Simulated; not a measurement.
Records of electronic-structure calculations.

## Mo2CO2 MXene monolayer in a perpendicular field

The cell holds 5 atoms: 2 O, 2 Mo and 1 C. Its edges and angles: a = 3.075 Å, b = 3.075 Å, c = 22.483 Å, α = 90.0°, β = 90.0°, γ = 120.0°. Vacuum lies along c.

```
method                                     : plane-wave DFT, PBE-D3(BJ), built-in PAW (set soft_1); PAW set soft_1 (and 1 further level or step)
program                                    : unnamed code
settings of one run                        : cutoff 420 eV, 18×18×1 k-mesh, smearing width 0.02585 eV, 1 layers, stack Mo2CO2 MXene monolayer, PAW set soft 1
cost                                       : 4 runs, 64 s in all on 2 threads of Intel Xeon Platinum 8559C (Emerald Rapids), shared host (the runs of this entry)
notes                                      : This run has no spin polarisation, although Mo can carry a moment. The program’s warnings: xc potential rough in thin density. The main runs have no spin polarisation; a magnetic state could lie lower and would change these results. Spin-orbit coupling is left out, which matters for the bands of elements this heavy. The MXene’s terminations sit over the metal atoms of its far layer; the site over carbon or nitrogen, which some compounds prefer, was not run.
gap without field                          : none
work function, upper face                  : 6.32 eV
equivalent conductor thickness, atoms held : 5.49 Å
```

The induced dipole equals that of a perfect conductor 5.49 Å thick, while the outer atoms lie 4.48 Å apart. There is no gap over 0.03 eV, with or without the field.

[Logs are printed without paths, hosts, clocks, repeated set-up lines and the standing remarks that a program may print on its own settings, such as how far it seeks lower states.]

[Hosts, paths, dates, database ids (printed as entryN), source tags and the programs' standing remarks are cut or masked in the printed files.]

[Maps of the electrostatic potential energy from the program leave out the sawtooth potential of an applied field or a dipole correction, so their vacuum need not be flat; planar profiles and work functions include it.]
